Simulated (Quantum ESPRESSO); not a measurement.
## F K-edge XANES of CdF2 (Fm-3m)

Aim: the near-edge shape at the F K edge of CdF2 (Fm-3m), and what the core hole does to it.

Method: X-ray absorption near-edge structure, plane-wave PAW PBE, one-electron final states by a Lanczos continued fraction, in Quantum ESPRESSO 7.5.

## (1) The starting structure

Symmetry: Fm-3m, No. 225, cubic system. The conventional cell has a = 5.388 Å, b = 5.388 Å, c = 5.388 Å, α = 90.00°, β = 90.00°, γ = 90.00°. Nearest to Cd lie 8 F at 2.33 Å. Nearest to F lie 4 Cd at 2.33 Å. Farther neighbours and most contacts between anions are not listed.

Coordinates:

```cif
data_structure
_symmetry_space_group_name_H-M 'P 1'
_symmetry_Int_Tables_number 1
_cell_length_a 3.8099
_cell_length_b 3.8099
_cell_length_c 3.8099
_cell_angle_alpha 60.000
_cell_angle_beta 60.000
_cell_angle_gamma 60.000
_cell_volume 39.10
loop_
_atom_site_label
_atom_site_type_symbol
_atom_site_fract_x
_atom_site_fract_y
_atom_site_fract_z
_atom_site_occupancy
Cd1 Cd 0.00000 0.00000 0.00000 1
F2 F 0.75000 0.75000 0.75000 1
F3 F 0.25000 0.25000 0.25000 1
```

## (2) The field without a hole

The ground state comes first: it tells whether the system has a gap, which decides how the excited electron is treated.

Contents of scf.in:

```
&control
   calculation='scf', prefix='x', pseudo_dir='../pp', outdir='tmp', tprnfor=.true.
/
&system
   ibrav=0, nat=3, ntyp=3, nbnd=17
   ecutwfc=57, ecutrho=560
   occupations='smearing', smearing='mv', degauss=0.015
/
&electrons
   conv_thr=3.0e-08, electron_maxstep=120
   mixing_beta=0.5
/
ATOMIC_SPECIES
Cd 1.0 Cd.pbe-n-kjpaw.UPF
F3 1.0 F.pbe-n-kjpaw.UPF
F 1.0 F.pbe-n-kjpaw.UPF
CELL_PARAMETERS angstrom
  0.00000000 2.69400000 2.69400000
  2.69400000 0.00000000 2.69400000
  2.69400000 2.69400000 0.00000000
ATOMIC_POSITIONS crystal
Cd   0.00000000 0.00000000 0.00000000
F3   0.75000000 0.75000000 0.75000000
F    0.25000000 0.25000000 0.25000000
K_POINTS automatic
9 9 9 0 0 0
```

Contents of Cd.pbe-n-kjpaw.ld1.in:

```
&input
   title='Cd', zed=48., rel=1, iswitch=3, dft='PBE',
   config='[Kr] 5s2 5p0.5 4d9.5'
/
&inputp
   file_pseudopw='Cd.pbe-n-kjpaw.UPF', author='',
   lpaw=.true.,
   pseudotype=3,
   lloc=-1,
   rcloc=2.4,
   which_augfun='PSQ',
   rmatch_augfun_nc=.true.,
   nlcc=.true.,
   new_core_ps=.true.,
   rcore=1.8,
   tm=.true.,
   lgipaw_reconstruction=.true., use_paw_as_gipaw=.true.
/
6
5S  1  0  2.00  0.00  1.60  2.30  0.0
5S  1  0  0.00  6.00  1.60  2.30  0.0
5P  2  1  0.50  0.00  1.60  2.30  0.0
5P  2  1  0.00  8.00  1.60  2.30  0.0
4D  3  2  9.50  0.00  0.75  1.80  0.0
4D  3  2  0.00  4.30  0.75  1.80  0.0
```

Contents of F.pbe-n-kjpaw.ld1.in:

```
&input
   title='F', zed=9., rel=1, iswitch=3, dft='PBE',
   config='[He] 2s2 2p5'
/
&inputp
   file_pseudopw='F.pbe-n-kjpaw.UPF', author='',
   lpaw=.true.,
   pseudotype=3,
   lloc=-1,
   rcloc=0.9,
   which_augfun='PSQ',
   rmatch_augfun_nc=.true.,
   nlcc=.true.,
   new_core_ps=.true.,
   rcore=0.7,
   tm=.true.,
   lgipaw_reconstruction=.true., use_paw_as_gipaw=.true.
/
4
2S  1  0  2.00  0.00  1.00  1.30  0.0
2S  1  0  0.00  0.40  1.00  1.30  0.0
2P  2  1  5.00  0.00  0.90  1.40  0.0
2P  2  1  0.00  0.15  0.90  1.40  0.0
```

The run is started by

```bash
OMP_NUM_THREADS=1 mpirun --oversubscribe --bind-to none -np 4 pw.x -nk 4 -in scf.in > scf.out
```

The program printed:

```text
     [... banner and references ...]
using ibrav=0 with symmetry is DISCOURAGED, use correct ibrav instead

     G-vector sticks info
     --------------------

     Using Slab Decomposition

     bravais-lattice index     =            0
     lattice parameter (alat)  =       7.1997  a.u.
     unit-cell volume          =     263.8878 (a.u.)^3
     number of atoms/cell      =            3
     number of atomic types    =            3
     number of electrons       =        26.00
     number of Kohn-Sham states=           17
     kinetic-energy cutoff     =      57.0000  Ry
     charge density cutoff     =     560.0000  Ry
     scf convergence threshold =      3.0E-08
     mixing beta               =       0.5000
     number of iterations used =            8  plain     mixing
     Exchange-correlation= SLA  PW   PBX  PBC
                           (   1   4   3   4   0   0   0)

     celldm(1)=   7.199651  celldm(2)=   0.000000  celldm(3)=   0.000000
     celldm(4)=   0.000000  celldm(5)=   0.000000  celldm(6)=   0.000000

     crystal axes: (cart. coord. in units of alat)
               a(1) = (   0.000000   0.707107   0.707107 )
               a(2) = (   0.707107   0.000000   0.707107 )
               a(3) = (   0.707107   0.707107   0.000000 )

     reciprocal axes: (cart. coord. in units 2 pi/alat)
               b(1) = ( -0.707107  0.707107  0.707107 )
               b(2) = (  0.707107 -0.707107  0.707107 )
               b(3) = (  0.707107  0.707107 -0.707107 )

     PseudoPot. #1 for Cd:     Pseudo is Projector augmented-wave + core cor, Zval = 12.0

     ../pp/F.pbe-n-kjpaw.UPF
     Pseudo is Projector augmented-wave + core cor, Zval =  7.0
     Shape of augmentation charge: PSQ
     Using radial grid of 1105 points,  4 beta functions with:
                l(1) =   0
                l(2) =   0
                l(3) =   1
                l(4) =   1
     Q(r) pseudized with 0 coefficients

     ../pp/F.pbe-n-kjpaw.UPF
     Pseudo is Projector augmented-wave + core cor, Zval =  7.0
     Shape of augmentation charge: PSQ
     Using radial grid of 1105 points,  4 beta functions with:
                l(1) =   0
                l(2) =   0
                l(3) =   1
                l(4) =   1
     Q(r) pseudized with 0 coefficients

     atomic species   valence    mass     pseudopotential
     Cd               12.00     1.00000     Cd( 1.00)
     F3                7.00     1.00000     F ( 1.00)
     F                 7.00     1.00000     F ( 1.00)

     24 Sym. Ops. (no inversion) found

   Cartesian axes

     site n.     atom                  positions (alat units)
         1        Cd     tau(   1) = (   0.0000000   0.0000000   0.0000000  )
         2        F3     tau(   2) = (   1.0606602   1.0606602   1.0606602  )
         3        F      tau(   3) = (   0.3535534   0.3535534   0.3535534  )

     number of k points=    35  Marzari-Vanderbilt smearing, width (Ry)=  0.0150
                       cart. coord. in units 2pi/alat
        k(    1) = (   0.0000000   0.0000000   0.0000000), wk =   0.0027435
        k(    2) = (   0.0785674   0.0785674  -0.0785674), wk =   0.0219479
        k(    3) = (   0.1571348   0.1571348  -0.1571348), wk =   0.0219479
        k(    4) = (   0.2357023   0.2357023  -0.2357023), wk =   0.0219479
        k(    5) = (   0.3142697   0.3142697  -0.3142697), wk =   0.0219479
[...]
k(   33) = (  -0.0785674  -0.5499719   0.7071068), wk =   0.0658436
        k(   34) = (  -0.0000000  -0.4714045   0.6285394), wk =   0.0658436
        k(   35) = (  -0.0785674  -0.3928371   0.7071068), wk =   0.0658436

     Dense  grid:    58887 G-vectors     FFT dimensions: (  60,  60,  60)

     Smooth grid:    15353 G-vectors     FFT dimensions: (  36,  36,  36)

     Initial potential from superposition of free atoms

     starting charge      25.9951, renormalised to      26.0000
[...]
iteration #  5     ecut=    57.00 Ry     beta= 0.50
     Davidson diagonalization with overlap
     ethr =  2.06E-06,  avg # of iterations =  2.8

     total energy              =    -500.70871560 Ry
     estimated scf accuracy    <       0.00001181 Ry

     iteration #  6     ecut=    57.00 Ry     beta= 0.50
     Davidson diagonalization with overlap
     ethr =  4.54E-08,  avg # of iterations =  4.4

     total energy              =    -500.70872486 Ry
     estimated scf accuracy    <       0.00000162 Ry

     iteration #  7     ecut=    57.00 Ry     beta= 0.50
     Davidson diagonalization with overlap
     ethr =  6.25E-09,  avg # of iterations =  3.3

     total energy              =    -500.70872479 Ry
     estimated scf accuracy    <       0.00000266 Ry

     iteration #  8     ecut=    57.00 Ry     beta= 0.50
     Davidson diagonalization with overlap
     ethr =  6.25E-09,  avg # of iterations =  2.0

     total energy              =    -500.70872547 Ry
     estimated scf accuracy    <       0.00000016 Ry

     iteration #  9     ecut=    57.00 Ry     beta= 0.50
     Davidson diagonalization with overlap
     ethr =  6.29E-10,  avg # of iterations =  2.6

     End of self-consistent calculation

          k = 0.0000 0.0000 0.0000 (  1917 PWs)   bands (ev):

   -16.0389 -14.9327  -0.8241  -0.8241  -0.8241   0.3943   0.3943   3.7957
     3.7957   3.7957   4.2826   4.2826   4.2826   7.8406  17.4825  17.4825
    17.4825

          k = 0.0786 0.0786-0.0786 (  1913 PWs)   bands (ev):

   -15.9997 -14.9679  -0.7768  -0.7768  -0.6922   0.3793   0.3793   3.4013
     3.7128   3.7128   4.2072   4.2908   4.2908   8.3076  16.8930  17.6645
    17.6645

          k = 0.1571 0.1571-0.1571 (  1928 PWs)   bands (ev):

   -15.8909 -15.0653  -0.6605  -0.6605  -0.3287   0.3600   0.3600   2.7401
[...]
18.1512

          k = 0.2357 0.2357-0.2357 (  1922 PWs)   bands (ev):

[...]
18.7617

          k = 0.3143 0.3143-0.3143 (  1925 PWs)   bands (ev):

[...]
19.2053

          k = 0.1571 0.0000-0.0000 (  1921 PWs)   bands (ev):

[...]
k =-0.2357-0.3928 0.3928 (  1912 PWs)   bands (ev):

[...]
k =-0.1571-0.3143 0.3143 (  1917 PWs)   bands (ev):

[...]
k =-0.0786-0.2357 0.2357 (  1928 PWs)   bands (ev):

[...]
k =-0.0000-0.1571 0.1571 (  1925 PWs)   bands (ev):

[...]
k =-0.1571-0.4714 0.4714 (  1920 PWs)   bands (ev):

[...]
k = 0.3143 0.1571-0.0000 (  1925 PWs)   bands (ev):

[...]
k = 0.3928 0.2357-0.0786 (  1919 PWs)   bands (ev):

[...]
k = 0.4714 0.1571-0.0000 (  1918 PWs)   bands (ev):

[...]
k = 0.0000-0.3143 0.4714 (  1908 PWs)   bands (ev):

[...]
k =-0.0786-0.5500 0.7071 (  1909 PWs)   bands (ev):

[...]
18.2942

          k =-0.0000-0.4714 0.6285 (  1913 PWs)   bands (ev):

[...]
2.1695   2.5796   3.8476   4.2599   4.7133  12.7982  15.5219  16.1387
    17.9477

          k =-0.0786-0.3928 0.7071 (  1905 PWs)   bands (ev):

   -15.4775 -15.4090  -0.2711   0.0741   0.1043   0.3197   0.3793   1.3119
     2.2273   2.9958   3.4690   4.1958   4.7444  12.7452  15.6025  16.8777
    16.9745

     the Fermi energy is     6.5815 ev

!    total energy              =    -500.70872552 Ry
     total all-electron energy =    -11589.083605 Ry
     estimated scf accuracy    <       0.00000001 Ry
     smearing contrib. (-TS)   =      -0.00000000 Ry
     internal energy E=F+TS    =    -500.70872552 Ry

     The total energy is F=E-TS. E is the sum of the following terms:
     one-electron contribution =     -56.74704654 Ry
     hartree contribution      =      52.19583393 Ry
     xc contribution           =     -42.22339633 Ry
     ewald contribution        =    -145.92453765 Ry
     one-center paw contrib.   =    -308.00957892 Ry

     convergence has been achieved in   9 iterations

     Forces acting on atoms (cartesian axes, Ry/au):

     atom    1 type  1   force =     0.00000000    0.00000000    0.00000000
     atom    2 type  2   force =     0.00000000   -0.00000000    0.00000000
     atom    3 type  3   force =     0.00000000    0.00000000    0.00000000

     Total force =     0.000000     Total SCF correction =     0.000000

     XML data file, charge density, pseudopotentials, collected wavefunctions

=------------------------------------------------------------------------------=
   JOB DONE.
=------------------------------------------------------------------------------=
```

Run time: 9.2 s. Hardware: 4 MPI ranks of AMD EPYC 7R43, shared host; peak memory 0.13 GiB; 35 s of CPU time.

Absorbing atoms carry a label of their own (element plus a letter or digit), as the spectrum program needs them as separate species.

The mesh shows a gap of 3.10 eV, so the hole is first treated in a charged cell, without the excited electron.

## (3) Spectrum without a core hole, F atom 2

This cheap baseline ignores the attraction of the hole: it shows the absorber's empty states as they are in the ground state.

The absorber has 4 Cd at 2.33 Å (tetrahedral, site symmetry -43m).

Contents of xspectra.in:

```
&input_xspectra
   calculation='xanes_dipole', edge='K'
   prefix='x', outdir='tmp', xiabs=2, xe0=6.2925
   xonly_plot=.false., x_save_file='xanes.sav'
   xniter=3000, xcheck_conv=20, xerror=0.005
   xcoordcrys=.false., xepsilon(1)=1, xepsilon(2)=0, xepsilon(3)=0
/
&plot
   xnepoint=413, xemin=-10, xemax=45, terminator=.true., cut_occ_states=.true.
   xgamma=0.4
/
&pseudos
   filecore='../F.wfc'
/
&cut_occ
   cut_desmooth=0.1, cut_stepl=0.05, cut_stepu=0.05, cut_ierror=1e-5
/
7 7 7 0 0 0
```

The run is started by

```bash
OMP_NUM_THREADS=1 mpirun --oversubscribe --bind-to none -np 4 xspectra.x -nk 4 -in xspectra.in > xspectra.out
```

The program printed:

```text
     [... banner and references ...]
Reading input_file

     calculation: xanes_dipole

     xepsilon  [cartesian coordinates]:   1.000000   0.000000   0.000000

     xonly_plot: FALSE
        => complete calculation: Lanczos + spectrum plot

     filecore (core-wavefunction file): ../F.wfc

     main plot parameters:
        cut_occ_states: TRUE
        gamma_mode:  constant
        -> using xgamma [eV]:  0.40
        xemin [eV]: -10.00
        xemax [eV]:  45.00
        xnepoint:  413
        xe0 [eV]:   6.292500 (energy zero read in input file)

[...]
Results of STEP 1 successfully written in x_save_file
     x_save_file name:
     ->  xanes.sav
     x_save_file version:  2

     ... End STEP 1 ...

     ... Begin STEP 2 ...

     The spectrum is calculated using the following parameters:
        xe0 [eV]:    6.2925
        the occupied states are elimintate from the spectrum
        xemin [eV]: -10.00
        xemax [eV]:  45.00
        xnepoint:  413
        constant broadening parameter [eV]:    0.400
        Core level energy [eV]:  -696.7
         (from electron binding energy of neutral atoms in X-ray data booklet)

     Cross-section successfully written in xanes.dat

     ... End STEP 2 ...

                                END JOB XSpectra
```

It took 20 s on 4 MPI ranks; peak memory 0.12 GiB.

The F K spectrum, F atom 2, no core hole (energy from the lowest empty level; intensity scaled to a mean of 1 over the first 20 eV; the points at xe0, where the cut of filled states can leave a spike, are interpolated):

```
E (eV)  intensity
  -2.0       0.03
  -1.0       0.05
   0.0       0.08
   1.0       0.19
   2.0       0.48
   3.0       0.86
   4.0       1.53
   5.0       1.31
   6.0       0.61
   7.0       1.57
   8.0       0.96
   9.0       1.06
  10.0       1.94
  11.0       2.24
  12.0       0.93
  13.0       0.64
  14.0       0.39
  15.0       0.58
  16.0       0.74
  17.0       0.57
  18.0       0.99
  19.0       1.58
  20.0       1.91
  21.0       1.34
  22.0       0.91
  23.0       0.52
  24.0       0.39
  25.0       0.39
  26.0       0.32
  27.0       0.46
  28.0       0.68
  29.0       0.59
  30.0       0.63
  31.0       0.45
  32.0       0.58
```

Main maxima below 24 eV (height): 4.5 eV (1.88), 7.1 eV (1.60), 11.1 eV (2.25), 15.7 eV (0.77) and 20.0 eV (1.92). A K edge sees empty p states on the absorber.

## (4) Another broadening

The final state's lifetime shortens with energy, so measured features broaden above the edge; the saved Lanczos coefficients are redrawn with a width that grows.

Contents of xspectra_plot.in:

```
&input_xspectra
   calculation='xanes_dipole', edge='K'
   prefix='x', outdir='tmp', xiabs=2, xe0=6.2925
   xonly_plot=.true., x_save_file='xanes.sav'
   xniter=3000, xcheck_conv=20, xerror=0.005
   xcoordcrys=.false., xepsilon(1)=1, xepsilon(2)=0, xepsilon(3)=0
/
&plot
   xnepoint=413, xemin=-10, xemax=45, terminator=.true., cut_occ_states=.true.
   gamma_mode='variable', gamma_energy(1)=4, gamma_energy(2)=25, gamma_value(1)=0.3, gamma_value(2)=2.5
/
&pseudos
   filecore='../F.wfc'
/
&cut_occ
   cut_desmooth=0.1, cut_stepl=0.05, cut_stepu=0.05, cut_ierror=1e-5
/
7 7 7 0 0 0
```

The run is started by

```bash
OMP_NUM_THREADS=1 xspectra.x -in xspectra_plot.in > xspectra_plot.out
```

The program printed:

```text
     [... banner and references ...]
Reading input_file
     -------------------------------------------------------------------------

     calculation: xanes_dipole

     xonly_plot: TRUE
        => only the spectrum plot

     main plot parameters:
        cut_occ_states: TRUE
        gamma_mode:  variable
        -> first, constant up to point ( 4.00, 0.30) [eV]
        -> then, linear up to point (25.00, 2.50) [eV]
        -> finally, constant up to xemax
        xemin [eV]: -10.00
        xemax [eV]:  45.00
        xnepoint:  413
[...]
xemin [eV]: -10.00
        xemax [eV]:  45.00
        xnepoint:  413
        energy-dependent broadening parameter:
         -> first, constant up to point ( 4.00, 0.30) [eV]
         -> then, linear up to point (25.00, 2.50) [eV]
         -> finally, constant up to xemax
        Core level energy [eV]:  -696.7
         (from electron binding energy of neutral atoms in X-ray data booklet)

     Cross-section successfully written in xanes.dat

     -------------------------------------------------------------------------
                                END JOB XSpectra
     -------------------------------------------------------------------------
[key lines of the parts left out:]
Fermi level [eV]:   4.7444
```

The job ended after 4.3 s (1 MPI rank; peak memory 0.05 GiB).

With a Lorentzian half width 0.3 eV up to 4 eV, rising linearly to 2.5 eV at 25 eV (counted from xe0, 1.5 eV below the zero used here), the maxima are 2.2 eV (0.57), 4.3 eV (1.80), 7.1 eV (1.28), 10.5 eV (1.67) and 19.6 eV (1.19).

## (5) Supercell without a hole, the energy reference

The photon energy needs a difference of total energies, so the cell and mesh of the coming hole run are first run without a hole.

Contents of scf.in:

```
&control
   calculation='scf', prefix='x', pseudo_dir='../pp', outdir='tmp', tprnfor=.true.
/
&system
   ibrav=0, nat=18, ntyp=2, nbnd=82
   ecutwfc=57, ecutrho=560
   occupations='fixed'
/
&electrons
   conv_thr=1.8e-07, electron_maxstep=120
   mixing_beta=0.5
/
ATOMIC_SPECIES
Cd 1.0 Cd.pbe-n-kjpaw.UPF
F 1.0 F.pbe-n-kjpaw.UPF
CELL_PARAMETERS angstrom
  -2.69400000 -2.69400000 -5.38800000
  -2.69400000 -2.69400000 5.38800000
  -2.69400000 5.38800000 2.69400000
ATOMIC_POSITIONS crystal
Cd   0.00000000 0.00000000 0.00000000
Cd   0.66666667 0.00000000 0.33333333
Cd   0.50000000 0.50000000 0.00000000
Cd   0.33333333 0.00000000 0.66666667
Cd   0.16666667 0.50000000 0.33333333
Cd   0.83333333 0.50000000 0.66666667
F    0.87500000 0.62500000 0.00000000
F    0.54166667 0.62500000 0.33333333
F    0.37500000 0.12500000 0.00000000
F    0.20833333 0.62500000 0.66666667
F    0.04166667 0.12500000 0.33333333
F    0.70833333 0.12500000 0.66666667
F    0.62500000 0.87500000 0.00000000
F    0.29166667 0.87500000 0.33333333
F    0.12500000 0.37500000 0.00000000
F    0.95833333 0.87500000 0.66666667
F    0.79166667 0.37500000 0.33333333
F    0.45833333 0.37500000 0.66666667
K_POINTS automatic
4 3 4 0 0 0
```

The run is started by

```bash
OMP_NUM_THREADS=1 mpirun --oversubscribe --bind-to none -np 4 pw.x -nk 4 -in scf.in > scf.out
```

The program printed:

```text
     [... banner and references ...]
[banner, memory and clock lines left out]
Found identity + ( -0.3333  0.0000  0.3333) symmetry
     This is a supercell, fractional translations are disabled
     using ibrav=0 with symmetry is DISCOURAGED, use correct ibrav instead

     G-vector sticks info

     bravais-lattice index     =            0
     lattice parameter (alat)  =      12.4702  a.u.
     unit-cell volume          =    1583.3270 (a.u.)^3
     number of atoms/cell      =           18
[...]
atom    2 type  1   force =    -0.00000016    0.00000016    0.00000000
     atom    3 type  1   force =    -0.00000000    0.00000000    0.00000000
[...]
atom   17 type  2   force =    -0.00000162    0.00000017   -0.00000168
     atom   18 type  2   force =     0.00000017   -0.00000162   -0.00000168

     Total force =     0.000007     Total SCF correction =     0.000006
     SCF correction compared to forces is large: reduce conv_thr to get better values

     XML data file, charge density, pseudopotentials, collected wavefunctions
[key lines of the parts left out:]
!    total energy              =   -3004.25234339 Ry
convergence has been achieved in  12 iterations
```

Run time: 2.1 min. Hardware: 4 MPI ranks; peak memory 0.57 GiB.

Reference energy: -946065.091 eV with the cores included.

[end of part 1 of 3]

[Banner, clock and machine lines of the logs are left out without a mark of their own.]

[Logs are printed without paths, hosts, clocks, repeated set-up lines and the standing remarks that a program may print on its own settings, such as how far it seeks lower states.]

[Hosts, paths, dates, database ids (printed as entryN), source tags and the programs' standing remarks are cut or masked in the printed files.]

[Lists of maxima count a maximum above −3 eV only where it reaches 4 % of the highest in the window and stands out from its surroundings by 2 % of it (1.5 % where it reaches 55 %); shoulders and weaker maxima are passed over, and of the rest the first, up to two pre-edge ones and the few strongest are named.]
